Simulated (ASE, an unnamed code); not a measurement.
## How settings change the result for twisted 2H-MoTe2/1T-TiSe2 bilayer, 21.79° (42 atoms)

One fixed geometry of twisted 2H-MoTe2/1T-TiSe2 bilayer, 21.79° (42 atoms) is solved on a ladder of settings. A setting counts as converged where the r.m.s. difference of forces stays under 1 % of the r.m.s. force.

Calculated with the unnamed code; Kohn-Sham DFT, PBE+D3(BJ), PAW (set soft_2), plane waves.

## (1) The starting structure

The cell holds 42 atoms: 7 Mo, 14 Te, 7 Ti and 14 Se. Cell: a = 9.339 Å, b = 9.339 Å, c = 26.040 Å, α = 90.0°, β = 90.0°, γ = 120.0°. It derives from Te2Mo and TiSe2. 2H-MoTe2 (a = 3.52 Å) under 1T-TiSe2 (a = 3.54 Å), bilayer, commensurate cell of 7 unit cells a layer, twist 21.79 deg, both strained to the mean lattice constant; facing planes 3.34 Å apart; 16 Å of vacuum; layers as built, displaced by a Gaussian of 0.01 Å. Regions: layer 1, 21 atoms (7 Mo and 14 Te); layer 2, 21 atoms (7 Ti and 14 Se). Vacuum lies along c.

What the set-up can't give: The main run has no spin polarisation, so moments on Ti can't form in it, and no Hubbard term. The levels lack spin–orbit coupling, which is large for the heavy elements here.

## (2) Plane-wave single point

The first run fixes the reference, at a cutoff of 420 eV.

input.yaml reads:

```yaml
crystal:
  lattice:
    - [9.3395, 0.0, 0.0]
    - [-4.66975, 8.08824, 0.0]
    - [0.0, 0.0, 26.04]
  atoms:
    - { symbol: Mo, position: [0.19184, 0.23856, 0.37627] }
    - { symbol: Te, position: [0.23984, 0.0484, 0.44597] }
    - { symbol: Te, position: [0.23944, 0.04814, 0.30784] }
    - { symbol: Mo, position: [0.33282, 0.66684, 0.37609] }
    - { symbol: Te, position: [0.38055, 0.47572, 0.44586] }
    - { symbol: Te, position: [0.38028, 0.47656, 0.30719] }
    - { symbol: Mo, position: [0.47718, 0.09773, 0.37611] }
    - { symbol: Te, position: [0.52533, 0.90806, 0.44535] }
    - { symbol: Te, position: [0.52339, 0.90698, 0.30718] }
    - { symbol: Mo, position: [0.6192, 0.52323, 0.37661] }
    - { symbol: Te, position: [0.66632, 0.33442, 0.44538] }
    - { symbol: Te, position: [0.66592, 0.33439, 0.30699] }
    - { symbol: Mo, position: [0.76192, 0.95165, 0.37569] }
    - { symbol: Te, position: [0.80819, 0.7614, 0.44594] }
    - { symbol: Te, position: [0.80796, 0.76186, 0.30667] }
    - { symbol: Mo, position: [0.90441, 0.37933, 0.37596] }
    - { symbol: Te, position: [0.95247, 0.18865, 0.4455] }
    - { symbol: Te, position: [0.9528, 0.19105, 0.30716] }
    - { symbol: Mo, position: [0.04707, 0.80867, 0.37672] }
    - { symbol: Te, position: [0.09563, 0.6193, 0.4453] }
    - { symbol: Te, position: [0.09302, 0.61736, 0.30662] }
    - { symbol: Ti, position: [0.14046, 0.71263, 0.63336] }
    - { symbol: Se, position: [0.38152, 0.90564, 0.69286] }
    - { symbol: Se, position: [0.33197, 0.66523, 0.57402] }
    - { symbol: Ti, position: [0.99951, 0.99965, 0.63334] }
    - { symbol: Se, position: [0.23746, 0.19105, 0.69258] }
    - { symbol: Se, position: [0.19042, 0.95292, 0.57371] }
    - { symbol: Ti, position: [0.28734, 0.42805, 0.63299] }
    - { symbol: Se, position: [0.52331, 0.61695, 0.69234] }
    - { symbol: Se, position: [0.47863, 0.38337, 0.57371] }
    - { symbol: Ti, position: [0.56907, 0.85682, 0.63347] }
    - { symbol: Se, position: [0.81163, 0.04944, 0.69276] }
    - { symbol: Se, position: [0.76175, 0.80843, 0.57354] }
    - { symbol: Ti, position: [0.4284, 0.14223, 0.63245] }
    - { symbol: Se, position: [0.66622, 0.33268, 0.69276] }
    - { symbol: Se, position: [0.61969, 0.09548, 0.57354] }
    - { symbol: Ti, position: [0.71531, 0.56996, 0.63308] }
    - { symbol: Se, position: [0.95208, 0.76021, 0.69292] }
    - { symbol: Se, position: [0.9037, 0.52366, 0.57409] }
    - { symbol: Ti, position: [0.85852, 0.28868, 0.63371] }
    - { symbol: Se, position: [0.09493, 0.47442, 0.6927] }
    - { symbol: Se, position: [0.04763, 0.24019, 0.57409] }
kpoints:
  mp_grid: { grid: [2, 2, 1] }
hamiltonian:
  xc: pbe
  dispersion: d3bj
scf:
  occupations: { method: gaussian, width: 0.025 }
output:
  forces: true
  populations: true
  dos:
    method: { smearing: { sigma: 0.1 } }
    de: 0.1
    projected:
      site_lists:
        Mo: [Mo]
        Se: [Se]
        Te: [Te]
        Ti: [Ti]
        layer_1: [0, 1, 2, 3, 4, 5, 6, 7, 8, 9, 10, 11, 12, 13, 14, 15, 16, 17, 18, 19, 20]
        layer_2: [21, 22, 23, 24, 25, 26, 27, 28, 29, 30, 31, 32, 33, 34, 35, 36, 37, 38, 39, 40, 41]
  eigenvalues: true
  write_density: true
  write_potential: true
  volumetric_format: npy
```

Run with:

```bash
dft run input.yaml --threads 4 --pin off --max-ram 8192MiB --backend cpu --events-out ev --progress --plain --runs-dir out
```

Numbers of over 12 decimals in the logs are rounded to 6 here.

The log of the run:

```text
Engine: dft, aarch64-unknown-linux-gnu
Pseudopotentials: kind: paw
Pseudopotential: Mo, paw, valence charge 14, recommended cutoff 420 eV (normal), Mo.paw
Pseudopotential: Te, paw, valence charge 16, recommended cutoff 420 eV (normal), Te.paw
Pseudopotential: Ti, paw, valence charge 12, recommended cutoff 420 eV (normal), Ti.paw
Pseudopotential: Se, paw, valence charge 16, recommended cutoff 420 eV (normal), Se.paw
[... 5 lines on functional and potentials left out ...]
Crystal: 42 atoms, lattice volume = 1967.065 Å³
Basis set: ecut = 420 eV, 38463 PW (Γ), exchange–correlation on 128×128×360 points (8 copies of the dense FFT grid, shifted against one another)
Bands: 378, of which v1, the nominal top of the filled ones, is band 315 counted from 1 (314 counted from 0)
Symmetry: 1 space group operations
Space group: P1 (ITA 1), of the structure as read, at distance tolerance 1.3e-4 Å
k-points: 4
[... 9 lines on functional and potentials left out ...]
Initial density: superposition of atomic densities (neutral atoms: chi_scale 0, normalization atom), corrected by the library's trained network
Initial wavefunctions: pseudopotential atomic-orbital guess
Functional: x = pbe(κ = 0.804, μ = 0.219515), c = pbe(β = 0.066725)
SCF iter   1: F=—  HF=-226522.206069 eV  |F-HF|=—  |Δ(HF+E_count)|=         —  Δρ=3.09e-3  dr2=8.76e-1  ethr=1.77e-3  ⟨swp⟩=7.8  Hψ=5932  notcnv=0  defer=34
preconditioner: auto → LDOS  [insulator: Δε(μ)=0.351 eV  Ē_g=6.887 eV  σ=0.025 eV  W_gap=0.58  n_scr=372 (ndim 8)  ℏωp=12.9 eV  f_vac=0.489  D(μ)=30.44/eV (n_scr^D=174)  ε∞_Penn≈4.5  β→1.0]
SCF iter   2: F=—  HF=-226522.201484 eV  |F-HF|=—  |Δ(HF+E_count)|=   4.59e-3  Δρ=2.07e-3  dr2=5.67e-1  ethr=1.39e-4  ⟨swp⟩=2.0  Hψ=2149  notcnv=0  defer=223
SCF iter   3: F=—  HF=-226522.206739 eV  |F-HF|=—  |Δ(HF+E_count)|=   5.25e-3  Δρ=1.70e-3  dr2=6.72e-1  ethr=9.00e-5  ⟨swp⟩=2.0  Hψ=1860  notcnv=0  defer=223
SCF iter   4: F=—  HF=-226522.157224 eV  |F-HF|=—  |Δ(HF+E_count)|=   4.95e-2  Δρ=6.26e-4  dr2=1.29e-1  ethr=9.00e-5  ⟨swp⟩=2.0  Hψ=1650  notcnv=0  defer=223
SCF iter   5: F=—  HF=-226522.149556 eV  |F-HF|=—  |Δ(HF+E_count)|=   7.67e-3  Δρ=4.74e-4  dr2=3.62e-2  ethr=2.05e-5  ⟨swp⟩=2.0  Hψ=1605  notcnv=0  defer=223
SCF iter   6: F=—  HF=-226522.145809 eV  |F-HF|=—  |Δ(HF+E_count)|=   3.75e-3  Δρ=2.84e-4  dr2=1.67e-2  ethr=5.74e-6  ⟨swp⟩=2.0  Hψ=1990  notcnv=0  defer=223
SCF iter   7: F=—  HF=-226522.144554 eV  |F-HF|=—  |Δ(HF+E_count)|=   1.25e-3  Δρ=1.26e-4  dr2=1.74e-3  ethr=2.65e-6  ⟨swp⟩=2.0  Hψ=1621  notcnv=0  defer=223
SCF iter   8: F=—  HF=-226522.144501 eV  |F-HF|=—  |Δ(HF+E_count)|=   5.37e-5  Δρ=6.45e-5  dr2=2.54e-4  ethr=2.75e-7  ⟨swp⟩=2.2  Hψ=1593  notcnv=0  defer=223
SCF iter   9: F=—  HF=-226522.144532 eV  |F-HF|=—  |Δ(HF+E_count)|=   3.11e-5  Δρ=3.31e-5  dr2=6.34e-5  ethr=4.03e-8  ⟨swp⟩=3.0  Hψ=1763  notcnv=0  defer=223
SCF iter  10: F=—  HF=-226522.145273 eV  |F-HF|=—  |Δ(HF+E_count)|=   7.41e-4  Δρ=1.47e-5  dr2=8.06e-6  ethr=1.01e-8  ⟨swp⟩=2.8  Hψ=1715  notcnv=0  defer=223
SCF iter  11: F=—  HF=-226522.145275 eV  |F-HF|=—  |Δ(HF+E_count)|=   1.94e-6  Δρ=6.82e-6  dr2=2.07e-6  ethr=1.28e-9  ⟨swp⟩=2.5  Hψ=1714  notcnv=0  defer=223
SCF iter  12: F=—  HF=-226522.145275 eV  |F-HF|=—  |Δ(HF+E_count)|=   3.40e-7  Δρ=4.41e-6  dr2=9.33e-7  ethr=3.28e-10  ⟨swp⟩=2.0  Hψ=1683  notcnv=0  defer=223
SCF iter  13: F=—  HF=-226522.145275 eV  |F-HF|=—  |Δ(HF+E_count)|=   2.20e-7  Δρ=2.69e-6  dr2=3.53e-7  ethr=1.48e-10  ⟨swp⟩=2.0  Hψ=1616  notcnv=0  defer=223
SCF iter  14: F=-226522.145275 eV  HF=-226522.145275 eV  |F-HF|=2.56e-8  |Δ(HF+E_count)|=   1.14e-7  Δρ=1.24e-6  dr2=8.21e-8  ethr=1.59e-11  ⟨swp⟩=14.8  Hψ=11126  notcnv=0
SCF 1 converged in 14 iterations: F = -226522.145275 eV  dr2 = 8.21e-8
  greatest PAW one-centre occupation: 1.000 electrons in one spin orbital (limit 2), on the Se atom at site 26 (counted from 0), in its partial waves of l = 2
SCF converged after 14 iterations
Free energy (F): -226522.145275 eV
Harris-Foulkes:  -226522.145275 eV  (|F-HF|=2.56e-8)
Internal energy: -226522.135734 eV  (E = F + TS)
E sigma→0 (E₀):  -226522.140505 eV
Entropy (-TS):   -0.009542 eV (-0.227 meV/atom)
Fermi energy:    2.928761 eV
--- Per-component energies (eV) ---
  E_band       = -15525.136652
  E_kinetic    = 9191.486948
  E_local      = -611881.413299  (includes V_loc(G=0)·N_el)
  E_nonlocal   = -11629.730879
  E_hartree    = 304274.410845
  E_xc         = -5175.394921
  E_vxc        = -5302.098562  (∫ρ·V_xc dr)
  E_paw        = -121771.164306  (= ΣΔE_a)
  E_vpaw       = -4452.227429  (= ΣTr[D̂ρ^β])
  E_aug_tail   = -0.009734  (compensation charges beyond the density's cutoff)
  E_ewald      = 210486.691512
  E_disp       = -17.011902  (pairwise vdW)
  E_smearing   = -0.009542  (= −TS)
  E_closure    = -0.000000  (closes the sum)
  Σ components = -226522.145275   (vs F -226522.145275, Δ=0.00e0)
--- Forces (eV/Å), atoms counted from 1 ---
  atom   1  Mo    -0.15584407    -0.05282379     0.17153486
  atom   2  Te    -0.08228978     0.03638642    -0.19035959
  atom   3  Te    -0.13225827    -0.09973381    -0.24335830
  atom   4  Mo     0.02439272     0.06969642     0.07009895
  atom   5  Te    -0.07875042     0.14307781     0.00013633
  atom   6  Te     0.08530888     0.01996062    -0.08344826
  atom   7  Mo     0.05289477    -0.08366755     0.23117859
  atom   8  Te     0.00187659    -0.24565914    -0.00284683
  atom   9  Te     0.04754206    -0.11347290    -0.12728699
  atom  10  Mo    -0.19421303     0.18705604    -0.09882578
  atom  11  Te     0.18039917    -0.03643921     0.23632025
  atom  12  Te     0.10151519     0.00931014    -0.13212218
  atom  13  Mo    -0.02985701     0.03939761     0.27941423
  atom  14  Te     0.12825819    -0.00214961    -0.20972247
[...]
atom  41  Se     0.01174553     0.12925286     0.12407375
  atom  42  Se     0.11798276    -0.05369090     0.13609152
  max |Σ_I F_I| component: 1.88e-5 eV/Å
--- Band table (eV) ---
  k-point 0: bands = ["-57.7103", "-57.7025", "-57.6990", "-57.6970", [... 362 levels ...], "6.3212", "6.3414", "6.3532", "6.3764", "6.4000", "6.4133", "6.5709", "6.5740", "6.5863", "6.6552", "6.6642", "6.6762"]
[...]
--- Löwdin populations: 42 sites ---
  site symbol       q [e]
     0     Mo     14.0499
     1     Te     15.8514
     2     Te     15.8680
[...]
41     Se     16.3056
  spilling = 0.003872 (of n_electrons = 630.000000)
```

Wall time 2.4 min (4 threads of Arm Neoverse V2, shared host); peak memory 5.4 GiB; 9.2 min of CPU time.

Reading the cycles: dr2 is the Hartree energy of the density residual (eV), the measure of convergence; HF is the Harris–Foulkes estimate of the energy, which meets the free energy F at convergence.

The program notes that it cut back its work space to fit the memory limit.

Read from the output:

```
free energy                             : -226522.1453 eV
free energy per atom                    : -5393.3844 eV/atom
SCF cycles                              : 14
r.m.s. force component                  : 0.1195 eV/Å
longest force                           : 0.381 eV/Å
Fermi energy                            : 2.929 eV
levels partly filled by over 2 per cent : 3
spilling of the projection              : 0.003872
```

The r.m.s. force component of 0.12 eV/Å sets the scale for the differences below.

## (3) Functional revPBE+D3(BJ)

This functional strengthens the gradient correction of exchange, which tends to weaken binding against PBE. Besides, the parameters of the dispersion term change with the functional.

This step: Kohn-Sham DFT, revPBE+D3(BJ), PAW (set soft_2), plane waves (unnamed code).

input.yaml, as its differences from that of step 2:

```diff
@@ -10,3 +10,3 @@
 hamiltonian:
-  xc: pbe
+  xc: revpbe
   dispersion: d3bj
@@ -16,3 +16,3 @@
   forces: true
-  populations: true
+  populations: intrinsic
   dos:
@@ -29,4 +29 @@
   eigenvalues: true
-  write_density: true
-  write_potential: true
-  volumetric_format: npy
```

The log of the run:

```text
[...]
Crystal: 42 atoms, lattice volume = 1967.065 Å³
Basis set: ecut = 420 eV, 38463 PW (Γ), exchange–correlation on 128×128×360 points (8 copies of the dense FFT grid, shifted against one another)
Bands: 378, of which v1, the nominal top of the filled ones, is band 315 counted from 1 (314 counted from 0)
Symmetry: 1 space group operations
[...]
k-points: 4
[...]
SCF iter   1: F=—  HF=-226743.250156 eV  |F-HF|=—  |Δ(HF+E_count)|=         —  Δρ=3.28e-3  dr2=9.93e-1  ethr=1.77e-3  ⟨swp⟩=7.5  Hψ=5800  notcnv=0  defer=40
[...]
SCF iter  14: F=—  HF=-226743.196387 eV  |F-HF|=—  |Δ(HF+E_count)|=   8.18e-8  Δρ=1.69e-6  dr2=1.69e-7  ethr=6.48e-11  ⟨swp⟩=2.0  Hψ=1813  notcnv=0  defer=223
SCF iter  15: F=-226743.196387 eV  HF=-226743.196387 eV  |F-HF|=4.63e-8  |Δ(HF+E_count)|=   4.54e-9  Δρ=8.92e-7  dr2=3.24e-8  ethr=1.59e-11  ⟨swp⟩=12.2  Hψ=6266  notcnv=0
SCF 1 converged in 15 iterations: F = -226743.196387 eV  dr2 = 3.24e-8
[...]
SCF converged after 15 iterations
Free energy (F): -226743.196387 eV
[...]
Internal energy: -226743.186849 eV  (E = F + TS)
E sigma→0 (E₀):  -226743.191618 eV
Entropy (-TS):   -0.009538 eV (-0.227 meV/atom)
Fermi energy:    3.021336 eV
[...]
Σ components = -226743.196387   (vs F -226743.196387, Δ=0.00e0)
--- Forces (eV/Å), atoms counted from 1 ---
  atom   1  Mo    -0.15637638    -0.05381206     0.20952673
  atom   2  Te    -0.08267513     0.04277787    -0.13585829
  atom   3  Te    -0.13410592    -0.10110456    -0.22465628
  atom   4  Mo     0.02544145     0.07045131     0.10740756
[...]
atom  42  Se     0.12362269    -0.05344638     0.05132302
  max |Σ_I F_I| component: 3.66e-5 eV/Å
--- Band table (eV) ---
[...]
--- intrinsic populations: 42 sites ---
  site symbol       q [e]
     0     Mo     14.1400
     1     Te     15.9041
     2     Te     15.9210
[...]
41     Se     16.3668
  spilling = 0.000000 (of n_electrons = 630.000000)
```

The job ended after 2.4 min (4 threads; peak memory 5.5 GiB; 9 min of CPU time).

Forces differ from the reference by 30 meV/Å r.m.s., 25 % of their size.

## (4) Accuracy high

The program's preset is set to high. The cutoff stays at 420 eV, so this doesn't test the plane-wave basis.

This step: Kohn-Sham DFT, PBE+D3(BJ), PAW (set soft_2), plane waves (unnamed code).

input.yaml, as its differences from that of step 3:

```diff
@@ -10,3 +10,3 @@
 hamiltonian:
-  xc: revpbe
+  xc: pbe
   dispersion: d3bj
@@ -16,5 +16,5 @@
   forces: true
-  populations: intrinsic
+  populations: true
   dos:
-    method: { smearing: { sigma: 0.1 } }
+    method: { smearing: { sigma: 0.15 } }
     de: 0.1
@@ -29 +29,2 @@
   eigenvalues: true
+accuracy: high
```

The log of the run:

```text
[...]
Crystal: 42 atoms, lattice volume = 1967.065 Å³
Basis set: ecut = 420 eV, 38463 PW (Γ), exchange–correlation on 144×144×400 points (8 copies of the dense FFT grid, shifted against one another)
Bands: 378, of which v1, the nominal top of the filled ones, is band 315 counted from 1 (314 counted from 0)
Symmetry: 1 space group operations
[...]
k-points: 4
[...]
SCF iter   1: F=—  HF=-226522.207119 eV  |F-HF|=—  |Δ(HF+E_count)|=         —  Δρ=3.09e-3  dr2=8.76e-1  ethr=1.77e-3  ⟨swp⟩=7.8  Hψ=5932  notcnv=0  defer=34
[...]
SCF iter  13: F=—  HF=-226522.145275 eV  |F-HF|=—  |Δ(HF+E_count)|=   1.70e-7  Δρ=2.68e-6  dr2=3.50e-7  ethr=1.47e-10  ⟨swp⟩=2.0  Hψ=1692  notcnv=0  defer=223
SCF iter  14: F=-226522.145275 eV  HF=-226522.145276 eV  |F-HF|=3.58e-8  |Δ(HF+E_count)|=   9.55e-8  Δρ=1.24e-6  dr2=8.37e-8  ethr=1.59e-11  ⟨swp⟩=11.2  Hψ=7000  notcnv=0
SCF 1 converged in 14 iterations: F = -226522.145275 eV  dr2 = 8.37e-8
[...]
SCF converged after 14 iterations
Free energy (F): -226522.145275 eV
[...]
Internal energy: -226522.135734 eV  (E = F + TS)
E sigma→0 (E₀):  -226522.140505 eV
Entropy (-TS):   -0.009542 eV (-0.227 meV/atom)
Fermi energy:    2.928760 eV
[...]
Σ components = -226522.145275   (vs F -226522.145275, Δ=0.00e0)
--- Forces (eV/Å), atoms counted from 1 ---
  atom   1  Mo    -0.15584260    -0.05282434     0.17153043
  atom   2  Te    -0.08228957     0.03638585    -0.19035903
  atom   3  Te    -0.13225815    -0.09973460    -0.24335880
  atom   4  Mo     0.02439290     0.06969788     0.07010027
[...]
atom  42  Se     0.11798262    -0.05369072     0.13609226
  max |Σ_I F_I| component: 1.68e-5 eV/Å
--- Band table (eV) ---
[...]
--- Löwdin populations: 42 sites ---
  site symbol       q [e]
     0     Mo     14.0499
     1     Te     15.8514
     2     Te     15.8680
[...]
41     Se     16.3056
  spilling = 0.003872 (of n_electrons = 630.000000)
```

Elapsed: 2.2 min, on 4 threads; peak memory 5.6 GiB.

Forces differ from the reference by 0.002 meV/Å r.m.s., 0.0014 % of their size.

## (5) Cutoff 250 eV

A lower cutoff means fewer plane waves; the question is what that does to the forces. It goes from 420 to 250 eV.

input.yaml, as its differences from that of step 4:

```diff
@@ -16,3 +16,3 @@
   forces: true
-  populations: true
+  populations: intrinsic
   dos:
@@ -29,2 +29,3 @@
   eigenvalues: true
-accuracy: high
+basis:
+  ecutwfc: "250 eV"
```

The log of the run:

```text
Warning: basis.ecutwfc = 250 eV is below the records' recommended 420 eV, and the density's cutoff is lower with it unless basis.ecutrho_ratio is high enough to keep the records' density cutoff: compare with a run at a higher cutoff
[...]
Crystal: 42 atoms, lattice volume = 1967.065 Å³
Basis set: ecut = 250 eV, 17587 PW (Γ), exchange–correlation on 100×100×270 points (8 copies of the dense FFT grid, shifted against one another)
Bands: 378, of which v1, the nominal top of the filled ones, is band 315 counted from 1 (314 counted from 0)
Symmetry: 1 space group operations
[...]
k-points: 4
[...]
SCF iter   1: F=—  HF=-226495.131466 eV  |F-HF|=—  |Δ(HF+E_count)|=         —  Δρ=1.12e-2  dr2=2.51e0  ethr=1.77e-3  ⟨swp⟩=7.0  Hψ=5287  notcnv=0  defer=105
[...]
SCF iter  14: F=-226493.682064 eV  HF=-226493.682064 eV  |F-HF|=7.63e-8  |Δ(HF+E_count)|=   4.56e-7  Δρ=1.28e-6  dr2=8.45e-8  ethr=1.59e-11  ⟨swp⟩=12.2  Hψ=6536  notcnv=0
SCF 1 converged in 14 iterations: F = -226493.682064 eV  dr2 = 8.45e-8
[...]
SCF converged after 14 iterations
Free energy (F): -226493.682064 eV
[...]
Internal energy: -226493.672526 eV  (E = F + TS)
E sigma→0 (E₀):  -226493.677295 eV
Entropy (-TS):   -0.009538 eV (-0.227 meV/atom)
Fermi energy:    2.903353 eV
[...]
--- Forces (eV/Å), atoms counted from 1 ---
  atom   1  Mo    -0.15804975    -0.05385689     0.16499333
  atom   2  Te    -0.07536650     0.03626946    -0.07724118
  atom   3  Te    -0.12042026    -0.09110293    -0.32469301
  atom   4  Mo     0.02577852     0.06763774     0.06728044
  atom   5  Te    -0.07245872     0.13257574     0.09674670
  atom   6  Te     0.08085064     0.01791205    -0.17388593
  atom   7  Mo     0.05332858    -0.09501278     0.22103839
  atom   8  Te     0.00093534    -0.22631629     0.09306958
  atom   9  Te     0.04250541    -0.10368445    -0.21655614
  atom  10  Mo    -0.18617259     0.18302822    -0.08892568
  atom  11  Te     0.16646945    -0.03479118     0.31226373
  atom  12  Te     0.09469559     0.00815574    -0.21689299
  atom  13  Mo    -0.02746823     0.03632345     0.26579043
  atom  14  Te     0.11976646    -0.00281896    -0.09680819
[...]
atom  41  Se     0.00674698     0.12579033     0.06015440
  atom  42  Se     0.11497556    -0.05286598     0.18413488
  max |Σ_I F_I| component: 1.05e-5 eV/Å
--- Band table (eV) ---
[...]
--- intrinsic populations: 42 sites ---
  site symbol       q [e]
     0     Mo     14.1372
     1     Te     15.9044
     2     Te     15.9225
[...]
41     Se     16.3576
  spilling = -0.000000 (of n_electrons = 630.000000)
```

Elapsed: 60 s, on 4 threads; peak memory 5.8 GiB.

The program notes that the cutoff lies under the one recommended for these potentials.

Forces differ from the reference by 38 meV/Å r.m.s., 32 % of their size, far over a tolerance of 1 %; the energy by +678 meV/atom. The setting is coarser than the default on purpose.

(Continued in part 2 of 2.)

[Logs are printed without paths, hosts, clocks, repeated set-up lines and the standing remarks that a program may print on its own settings, such as how far it seeks lower states.]

[Hosts, paths, dates, database ids (printed as entryN), source tags and the programs' standing remarks are cut or masked in the printed files.]
